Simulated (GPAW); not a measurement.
# free-standing square Fe monolayer, spacing 2.671 A: cost and accuracy of the plane-wave cutoff

Two starts of free-standing square Fe monolayer, spacing 2.671 A are run at each rung of the plane-wave cutoff. Which rung is enough?

Method: PBE; plane waves with GPAW's PAW setups, scalar-relativistic, in GPAW 26.7.0.

## (1) The structure

The cell holds 1 atom: 1 Fe. Cell: a = 2.671 Å, b = 2.671 Å, c = 14.000 Å, α = 90.0°, β = 90.0°, γ = 90.0°. model lattice. Vacuum lies along c.

## (2) Rung 1 (250 eV), start ferro +

The ladder starts at a low cutoff and climbs, to see from where on the results stand still.

File order1.py:

```python
import json
import numpy as np
from ase import Atoms
from ase.parallel import paropen, parprint
from gpaw import GPAW

atoms = Atoms(['Fe'],
    cell=[[2.671, 0.0, 0.0],
         [0.0, 2.671, 0.0],
         [0.0, 0.0, 14.0]],
    scaled_positions=[[0.0, 0.0, 0.5]],
    pbc=True,
    magmoms=[2.8])
atoms.calc = GPAW(mode={'name': 'pw', 'ecut': 250},
    xc='PBE',
    kpts={'size': (10, 10, 1), 'gamma': True},
    occupations={'name': 'fermi-dirac', 'width': 0.05},
    convergence={'density': 1e-05, 'energy': 1e-05},
    maxiter=200,
    symmetry={'tolerance': 1e-4},
    txt='order1.txt')
e = atoms.get_potential_energy(force_consistent=True)
res = {'free_energy': e, 'energy_sigma0': atoms.get_potential_energy(), 'fermi_energy': atoms.calc.get_fermi_level()}
res['moments'] = atoms.get_magnetic_moments().tolist()
res['total'] = atoms.get_magnetic_moment()
parprint('site moments (muB):', np.round(res['moments'], 3))
parprint(f"total moment: {res['total']:.3f} muB")
parprint(f'free energy: {e:.6f} eV')
atoms.calc.write('order1.gpw')
with paropen('results.json', 'w') as f:
    json.dump(res, f)
```

Run with:

```
OMP_NUM_THREADS=1 python3 order1.py > order1.log
```

Output:

```text
site moments (muB): [3.023]
total moment: 3.220 muB
free energy: -6.434176 eV

--- order1.txt ---
Input parameters:
  mode=PW(ecut=250),
  convergence={'density': 1e-05, 'energy': 1e-05},
  kpts=MonkhorstPack(size=(10, 10, 1), gamma=True),
  maxiter=200,
  occupations=Occupations(name='fermi-dirac', width=0.05),
  symmetry=Symmetry(tolerance=0.0001),
  xc=XC(name='PBE')

Diagonalizing LCAO Hamiltonian
Converting LCAO to pw mode
   .------.
  /|      |
 * |      |
 | |      |
 | |      |
 | |      |
 | |      |
 | |      |
 | |      |
 | |      |
 Fe|      |
 | |      |
 | |      |
 | |      |
 | |      |
 | |      |
 | |      |
 | .------.
 |/      /
 *------*

Atoms  # Å, Bohr magnetons
|   | symbol |        x |        y |        z |    initial magnetic moments |
|---|--------|----------|----------|----------|-----------------------------|
| 0 |     Fe | 0.000000 | 0.000000 | 7.000000 | ( 0.0000,  0.0000,  2.8000) |

Unit cell  # Å
| periodic |        x |        y |         z |   lengths |    angles |
|----------|----------|----------|-----------|-----------|-----------|
|      yes | 2.671000 | 0.000000 |  0.000000 |  2.671000 | 90.000000 |
|      yes | 0.000000 | 2.671000 |  0.000000 |  2.671000 | 90.000000 |
|      yes | 0.000000 | 0.000000 | 14.000000 | 14.000000 | 90.000000 |

Number of symmetries: 16

BZ-sampling:
  Number of BZ points: 100
  Number of IBZ points: 21

  Monkhorst-Pack size: [10, 10, 1]
  Monkhorst-Pack shift: [0.05, 0.05, 0.0]

Plane wave coefficients: 914
Cutoff: 250.0 eV

Spin-components: 2 (collinear spins)
Bands:           9
Projectors:      6
Spin-degeneracy: 1
Datatype:        complex128

Parallelization:
  kpt:    1
  domain: 1
  band:   1

Density:
  Valence electrons: 8.0
  Components: 2
  Grid points: [10 10 54]
  Charge: 0.0  # |e|

Potential:
  Grid points: [10 10 54]

[... setups left out ...]
Reference energy: -34619.454600  # eV

eigensolver:
  PPCG
  Converge bands: occupied
  niter=2

density mixing:
  MSR1-Mixer
  Pratt-step length: 0.05
  Maximum mixing coefficient: 0.75
  Old densities: 10
  SVD Regularization: 0.005
  Good broyden scale: 1.0
  Trust region scale: 1.0
  Backstep threshold: 4.0
  History deletion threshold: 6.0
  Fourier metric: weight=20.0, sigma=0.015

occupation numbers:
  Fermi-Dirac:
    width: 0.0500  # eV

poisson solver:
  ecut: 2000.0  # eV

xc functional:
  name: PBE with 2 nearest neighbor stencil

convergence criteria:
- Maximum integral of absolute [dens]ity change: 1e-05 electrons / valence electron
- Maximum [total energy] change in last 3 cyles: 1e-05 eV / valence electron
- Maximum integral of absolute [eigenst]ate change: 4e-08 eV^2 / valence electron
maximum number of iterations: 200

SCF iterations
|iter     |      energy | eigst |  dens |  magmom |
|---------|-------------|-------|-------|---------|
|iter:   1|       0s |   -6.647029 | -0.31 |       |  +2.8050|
|iter:   2|       1s |   -6.513419 | -1.68 | -0.72 |  +2.8142|
|iter:   3|       1s |   -6.359355 | -1.43 | -0.77 |  +2.9829|
|iter:   4|       2s |   -6.400847 | -2.29 | -1.10 |  +3.1522|
|iter:   5|       2s |   -6.419786 | -2.77 | -1.49 |  +3.2194|
|iter:   6|       2s |   -6.425153 | -3.17 | -1.81 |  +3.2291|
|iter:   7|       3s |   -6.425351 | -4.42 | -2.45 |  +3.2222|
|iter:   8|       3s |   -6.425464 | -4.78 | -2.71 |  +3.2175|
|iter:   9|       4s |   -6.425461 | -5.85 | -3.26 |  +3.2194|
|iter:  10|       4s |   -6.425454c| -6.62 | -3.74 |  +3.2197|
|iter:  11|       4s |   -6.425456c| -7.44c| -4.56 |  +3.2198|
|iter:  12|       5s |   -6.425456c| -7.82c| -4.93 |  +3.2198|
|iter:  13|       5s |   -6.425456c| -8.25c| -5.31c|  +3.2198|

Converged in 13 steps
Energy contributions relative to reference atoms: (reference = -34619.454600)

Energy contributions:
  Kinetic:           7.457771
  Coulomb:          -6.319607
  Zero:              0.362569
  External:          0.000000
  Xc:               -7.917469
  Entropy:          -0.017440
  Spinorbit:         0.000000
  ----------------------------
  Free energy:      -6.434176
  Extrapolated:     -6.425456

dipole moment: (-6.469892, -6.469892, -0.000069)  # |e|*Ang

Total magnetic moment: (0.000000, 0.000000, 3.219772)

Local magnetic moments
|        x |        y |        z |
|----------|----------|----------|
| 0.000000 | 0.000000 | 3.022895 |  # Fe   0

Fermi level: -2.275
Eigenvalues  # (at kpt = [0.000, 0.000, 0.000])
| band index |      eig [eV] | occ [0-1] |      eig [eV] | occ [0-1] |
|------------|---------------|-----------|---------------|-----------|
|          0 |        -7.312 |     1.000 |        -6.670 |     1.000 |
|          1 |        -5.507 |     1.000 |        -3.308 |     1.000 |
|          2 |        -5.310 |     1.000 |        -2.154 |     0.082 |
|          3 |        -4.143 |     1.000 |        -1.618 |     0.000 |
|          4 |        -4.143 |     1.000 |        -1.204 |     0.000 |
|          5 |        -3.722 |     1.000 |        -1.204 |     0.000 |
|          6 |        -1.991 |     0.003 |        -0.233 |     0.000 |
|          7 |         1.294 |     0.000 |         1.429 |     0.000 |
|          8 |         2.439 |     0.000 |         2.501 |     0.000 |

No gap
No difference between direct/indirect transitions
```

The job ended after 7.2 s (1 MPI rank of Intel Xeon Platinum 8488C (Sapphire Rapids), shared host; peak memory 0.14 GiB).

Numbers from this step:

- magnetization: 3.220 μB
- final state: ferromagnetic
- largest moment: 3.023 μB

After 13 cycles the largest moment stands at 3.02 μB.

## (3) Rung 1 (250 eV), start antiferro q=(1/2,1/2,0) +-

The second start gives the energy difference between the two end states, the quantity that is followed up the ladder. Its q is in fractions of the reciprocal vectors of the first run's cell.

File order2.py:

```python
import json
import numpy as np
from ase import Atoms
from ase.parallel import paropen, parprint
from gpaw import GPAW

atoms = Atoms(['Fe', 'Fe'],
    cell=[[5.342, 0.0, 0.0],
         [2.671, 2.671, 0.0],
         [0.0, 0.0, 14.0]],
    scaled_positions=[[0.0, 0.0, 0.5],
         [0.5, 0.0, 0.5]],
    pbc=True,
    magmoms=[2.8, -2.8])
atoms.calc = GPAW(mode={'name': 'pw', 'ecut': 250},
    xc='PBE',
    kpts={'size': (5, 10, 1), 'gamma': True},
    occupations={'name': 'fermi-dirac', 'width': 0.05},
    convergence={'density': 1e-05, 'energy': 1e-05},
    maxiter=200,
    symmetry={'tolerance': 1e-4},
    txt='order2.txt')
e = atoms.get_potential_energy(force_consistent=True)
res = {'free_energy': e, 'energy_sigma0': atoms.get_potential_energy(), 'fermi_energy': atoms.calc.get_fermi_level()}
res['moments'] = atoms.get_magnetic_moments().tolist()
res['total'] = atoms.get_magnetic_moment()
parprint('site moments (muB):', np.round(res['moments'], 3))
parprint(f"total moment: {res['total']:.3f} muB")
parprint(f'free energy: {e:.6f} eV')
atoms.calc.write('order2.gpw')
with paropen('results.json', 'w') as f:
    json.dump(res, f)
```

Run with:

```
OMP_NUM_THREADS=1 python3 order2.py > order2.log
```

Output:

```text
UserWarning: Initial realspace grid (20,14,54) inconsistent with symmetries.
UserWarning: Using symmetrized grid: (20,20,54).

site moments (muB): [ 2.894 -2.894]
total moment: 0.000 muB
free energy: -12.302922 eV

--- order2.txt ---
Input parameters:
  mode=PW(ecut=250),
  convergence={'density': 1e-05, 'energy': 1e-05},
  kpts=MonkhorstPack(size=(5, 10, 1), gamma=True),
  maxiter=200,
  occupations=Occupations(name='fermi-dirac', width=0.05),
  symmetry=Symmetry(tolerance=0.0001),
  xc=XC(name='PBE')

Diagonalizing LCAO Hamiltonian
Converting LCAO to pw mode

       Fe    Fe

Atoms  # Å, Bohr magnetons
|   | symbol |        x |        y |        z |    initial magnetic moments |
|---|--------|----------|----------|----------|-----------------------------|
| 0 |     Fe | 0.000000 | 0.000000 | 7.000000 | ( 0.0000,  0.0000,  2.8000) |
| 1 |     Fe | 2.671000 | 0.000000 | 7.000000 | ( 0.0000,  0.0000, -2.8000) |

Number of symmetries: 8

BZ-sampling:
  Number of BZ points: 50
  Number of IBZ points: 18

  Monkhorst-Pack size: [5, 10, 1]
  Monkhorst-Pack shift: [0.0, 0.05, 0.0]

Plane wave coefficients: 1828
Cutoff: 250.0 eV

Spin-components: 2 (collinear spins)
Bands:           14
Projectors:      12
Spin-degeneracy: 1
Datatype:        complex128

Parallelization:
  kpt:    1
  domain: 1
  band:   1

Density:
  Valence electrons: 16.0
  Components: 2
  Grid points: [20 20 54]
  Charge: 0.0  # |e|

Potential:
  Grid points: [20 20 54]

[... setups left out ...]
Reference energy: -69238.909200  # eV

convergence criteria:
- Maximum integral of absolute [dens]ity change: 1e-05 electrons / valence electron
[...]
|iter:  18|      20s |  -12.274329c| -7.17 | -4.38 |  +0.0000|
|iter:  19|      21s |  -12.274329c| -7.83c| -4.58 |  +0.0000|
|iter:  20|      22s |  -12.274328c| -7.67c| -4.69 |  +0.0000|
|iter:  21|      23s |  -12.274329c| -7.78c| -4.99 |  +0.0000|
|iter:  22|      24s |  -12.274329c| -8.62c| -5.62c|  +0.0000|

Converged in 22 steps
Energy contributions relative to reference atoms: (reference = -69238.909200)

Energy contributions:
  Kinetic:          12.088417
  Coulomb:         -10.210227
  Zero:              0.719233
  External:          0.000000
  Xc:              -14.843159
  Entropy:          -0.057187
  Spinorbit:         0.000000
  ----------------------------
  Free energy:     -12.302922
  Extrapolated:    -12.274329

dipole moment: (-25.965712, -12.982843, -0.000138)  # |e|*Ang

Total magnetic moment: (0.000000, 0.000000, 0.000002)

Local magnetic moments
|        x |        y |         z |
|----------|----------|-----------|
| 0.000000 | 0.000000 |  2.894482 |  # Fe   0
| 0.000000 | 0.000000 | -2.894480 |  # Fe   1

Fermi level: -2.367
Eigenvalues  # (at kpt = [0.000, 0.000, 0.000])
| band index |      eig [eV] | occ [0-1] |      eig [eV] | occ [0-1] |
|------------|---------------|-----------|---------------|-----------|
|          0 |        -7.270 |     1.000 |        -7.270 |     1.000 |
|          1 |        -5.784 |     1.000 |        -5.784 |     1.000 |
|          2 |        -5.364 |     1.000 |        -5.364 |     1.000 |
|          3 |        -5.194 |     1.000 |        -5.194 |     1.000 |
|          4 |        -4.986 |     1.000 |        -4.986 |     1.000 |
[...]
|         10 |        -1.731 |     0.000 |        -1.731 |     0.000 |
|         11 |        -1.675 |     0.000 |        -1.675 |     0.000 |
|         12 |         1.377 |     0.000 |         1.377 |     0.000 |
|         13 |         2.883 |     0.000 |         2.883 |     0.000 |

No gap
No difference between direct/indirect transitions
```

It took 28 s on 1 MPI rank; peak memory 0.19 GiB.

This step gave:

```
magnetization  : 0 μB
final state    : antiferromagnetic
largest moment : 2.894 μB
```

This start lies +282.7 meV a seeded atom from the first; its largest moment is 2.89 μB.

## (4) Rung 2 (325 eV), start ferro +

order1.py is the script of step 2 with these lines changed:

```diff
@@ -13,3 +13,3 @@
     magmoms=[2.8])
-atoms.calc = GPAW(mode={'name': 'pw', 'ecut': 250},
+atoms.calc = GPAW(mode={'name': 'pw', 'ecut': 325},
     xc='PBE',
```

Run with:

```
OMP_NUM_THREADS=1 python3 order1.py > order1.log
```

Output:

```text
site moments (muB): [3.023]
total moment: 3.220 muB
free energy: -6.499797 eV

--- order1.txt ---
Input parameters:
  mode=PW(ecut=325),
  convergence={'density': 1e-05, 'energy': 1e-05},
  kpts=MonkhorstPack(size=(10, 10, 1), gamma=True),
  maxiter=200,
  occupations=Occupations(name='fermi-dirac', width=0.05),
  symmetry=Symmetry(tolerance=0.0001),
  xc=XC(name='PBE')

Diagonalizing LCAO Hamiltonian
[...]
|          3 |        -4.142 |     1.000 |        -1.620 |     0.000 |
|          4 |        -4.142 |     1.000 |        -1.202 |     0.000 |
|          5 |        -3.718 |     1.000 |        -1.202 |     0.000 |
|          6 |        -1.989 |     0.003 |        -0.224 |     0.000 |
|          7 |         1.328 |     0.000 |         1.434 |     0.000 |
|          8 |         2.467 |     0.000 |         2.488 |     0.000 |

No gap
No difference between direct/indirect transitions


[key lines of the parts left out:]
Free energy:      -6.499797
Converged in 13 steps
dipole moment: (-6.467703, -6.467703, -0.000069)  # |e|*Ang
Fermi level: -2.276
```

Run time: 8.9 s. Hardware: 1 MPI rank; peak memory 0.15 GiB.

Read from the output:

```yaml
magnetization: 3.220 μB
final_state: ferromagnetic
largest_moment: 3.023 μB
```

The largest moment is that of rung 1, at 1.2 times its CPU time.

## (5) Rung 2 (325 eV), start antiferro q=(1/2,1/2,0) +-

order2.py is the script of step 3 with these lines changed:

```diff
@@ -14,3 +14,3 @@
     magmoms=[2.8, -2.8])
-atoms.calc = GPAW(mode={'name': 'pw', 'ecut': 250},
+atoms.calc = GPAW(mode={'name': 'pw', 'ecut': 325},
     xc='PBE',
```

Run with:

```
OMP_NUM_THREADS=1 python3 order2.py > order2.log
```

Output:

```text
UserWarning: Initial realspace grid (24,16,60) inconsistent with symmetries.
UserWarning: Using symmetrized grid: (24,24,60).

site moments (muB): [ 2.895 -2.895]
total moment: 0.000 muB
free energy: -12.432171 eV

--- order2.txt ---
Input parameters:
  mode=PW(ecut=325),
  convergence={'density': 1e-05, 'energy': 1e-05},
  kpts=MonkhorstPack(size=(5, 10, 1), gamma=True),
  maxiter=200,
[...]
|          3 |        -5.192 |     1.000 |        -5.192 |     1.000 |
|          4 |        -4.985 |     1.000 |        -4.985 |     1.000 |
[...]
|         10 |        -1.726 |     0.000 |        -1.726 |     0.000 |
|         11 |        -1.673 |     0.000 |        -1.673 |     0.000 |
|         12 |         1.395 |     0.000 |         1.395 |     0.000 |
|         13 |         2.876 |     0.000 |         2.876 |     0.000 |

No gap
No difference between direct/indirect transitions


[key lines of the parts left out:]
Free energy:     -12.432171
Converged in 15 steps
dipole moment: (-25.957879, -12.978925, -0.000138)  # |e|*Ang
Fermi level: -2.367
```

Wall time 33 s (1 MPI rank); peak memory 0.23 GiB.

This step gave:

| Property | Result |
| --- | --- |
| magnetization | 0 μB |
| final state | antiferromagnetic |
| largest moment | 2.895 μB |

This start lies +283.7 meV a seeded atom from the first, a change of +1.0 meV since rung 1; its largest moment is 2.89 μB.

## (6) Rung 3 (400 eV), start ferro +

order1.py is the script of step 4 with these lines changed:

```diff
@@ -13,3 +13,3 @@
     magmoms=[2.8])
-atoms.calc = GPAW(mode={'name': 'pw', 'ecut': 325},
+atoms.calc = GPAW(mode={'name': 'pw', 'ecut': 400},
     xc='PBE',
```

Run with:

```
OMP_NUM_THREADS=1 python3 order1.py > order1.log
```

Output:

```text
site moments (muB): [3.029]
total moment: 3.220 muB
free energy: -6.634467 eV

--- order1.txt ---
Input parameters:
  mode=PW(ecut=400),
  convergence={'density': 1e-05, 'energy': 1e-05},
  kpts=MonkhorstPack(size=(10, 10, 1), gamma=True),
  maxiter=200,
  occupations=Occupations(name='fermi-dirac', width=0.05),
  symmetry=Symmetry(tolerance=0.0001),
  xc=XC(name='PBE')

Diagonalizing LCAO Hamiltonian
[...]
|          3 |        -4.150 |     1.000 |        -1.619 |     0.000 |
|          4 |        -4.150 |     1.000 |        -1.209 |     0.000 |
|          5 |        -3.727 |     1.000 |        -1.209 |     0.000 |
|          6 |        -1.986 |     0.003 |        -0.231 |     0.000 |
|          7 |         1.349 |     0.000 |         1.456 |     0.000 |
|          8 |         2.474 |     0.000 |         2.488 |     0.000 |

No gap
No difference between direct/indirect transitions


[key lines of the parts left out:]
Free energy:      -6.634467
Converged in 13 steps
dipole moment: (-6.464063, -6.464063, -0.000069)  # |e|*Ang
Fermi level: -2.277
```

It took 11 s on 1 MPI rank; peak memory 0.17 GiB.

This step gave:

| Quantity | Value |
| --- | --- |
| magnetization | 3.220 μB |
| final state | ferromagnetic |
| largest moment | 3.029 μB |

The largest moment moves by +0.01 μB from rung 2, at 1.2 times its CPU time.

## (7) Rung 3 (400 eV), start antiferro q=(1/2,1/2,0) +-

order2.py is the script of step 5 with these lines changed:

```diff
@@ -14,3 +14,3 @@
     magmoms=[2.8, -2.8])
-atoms.calc = GPAW(mode={'name': 'pw', 'ecut': 325},
+atoms.calc = GPAW(mode={'name': 'pw', 'ecut': 400},
     xc='PBE',
```

Run with:

```
OMP_NUM_THREADS=1 python3 order2.py > order2.log
```

Output:

```text
UserWarning: Initial realspace grid (25,18,70) inconsistent with symmetries.
UserWarning: Using symmetrized grid: (25,25,70).

site moments (muB): [ 2.898 -2.898]
total moment: -0.000 muB
free energy: -12.697375 eV

--- order2.txt ---
Input parameters:
  mode=PW(ecut=400),
  convergence={'density': 1e-05, 'energy': 1e-05},
  kpts=MonkhorstPack(size=(5, 10, 1), gamma=True),
  maxiter=200,
[...]
|          3 |        -5.196 |     1.000 |        -5.196 |     1.000 |
|          4 |        -4.982 |     1.000 |        -4.982 |     1.000 |
[...]
|         10 |        -1.725 |     0.000 |        -1.725 |     0.000 |
|         11 |        -1.671 |     0.000 |        -1.671 |     0.000 |
|         12 |         1.412 |     0.000 |         1.412 |     0.000 |
|         13 |         2.892 |     0.000 |         2.892 |     0.000 |

No gap
No difference between direct/indirect transitions


[key lines of the parts left out:]
Free energy:     -12.697375
Converged in 16 steps
dipole moment: (-25.941246, -12.970610, -0.000138)  # |e|*Ang
Fermi level: -2.366
```

The job ended after 42 s (1 MPI rank; peak memory 0.27 GiB).

Numbers from this step:

- magnetization: 0 μB
- final state: antiferromagnetic
- largest moment: 2.898 μB

This start lies +285.8 meV a seeded atom from the first, a change of +2.1 meV since rung 2; its largest moment is 2.90 μB.

## (8) Rung 4 (500 eV), start ferro +

order1.py is the script of step 6 with these lines changed:

```diff
@@ -13,3 +13,3 @@
     magmoms=[2.8])
-atoms.calc = GPAW(mode={'name': 'pw', 'ecut': 400},
+atoms.calc = GPAW(mode={'name': 'pw', 'ecut': 500},
     xc='PBE',
```

Run with:

```
OMP_NUM_THREADS=1 python3 order1.py > order1.log
```

Output:

```text
site moments (muB): [3.032]
total moment: 3.220 muB
free energy: -6.738703 eV

--- order1.txt ---
Input parameters:
  mode=PW(ecut=500),
  convergence={'density': 1e-05, 'energy': 1e-05},
  kpts=MonkhorstPack(size=(10, 10, 1), gamma=True),
  maxiter=200,
  occupations=Occupations(name='fermi-dirac', width=0.05),
  symmetry=Symmetry(tolerance=0.0001),
  xc=XC(name='PBE')

Diagonalizing LCAO Hamiltonian
[...]
|          3 |        -4.156 |     1.000 |        -1.619 |     0.000 |
|          4 |        -4.156 |     1.000 |        -1.211 |     0.000 |
|          5 |        -3.735 |     1.000 |        -1.211 |     0.000 |
|          6 |        -1.983 |     0.003 |        -0.232 |     0.000 |
|          7 |         1.345 |     0.000 |         1.452 |     0.000 |
|          8 |         2.472 |     0.000 |         2.489 |     0.000 |

No gap
No difference between direct/indirect transitions


[key lines of the parts left out:]
Free energy:      -6.738703
Converged in 13 steps
dipole moment: (-6.458103, -6.458103, -0.000069)  # |e|*Ang
Fermi level: -2.278
```

The job ended after 13 s (1 MPI rank; peak memory 0.18 GiB).

Read from the output:

```
magnetization  : 3.220 μB
final state    : ferromagnetic
largest moment : 3.032 μB
```

The largest moment is that of rung 3, at 1.2 times its CPU time.

(Part 1 of 2 ends here.)

[Logs and program files are shortened in this print: banners, set-up blocks, solver, clock and traceback lines can be left out without a mark of their own.]

[Logs are printed without paths, hosts, clocks, repeated set-up lines and the standing remarks that a program may print on its own settings, such as how far it seeks lower states.]

[Hosts, paths, dates, database ids (printed as entryN), source tags and the programs' standing remarks are cut or masked in the printed files.]

[Where a cell is said to come from a database of computed structures, the database is the Materials Project.]
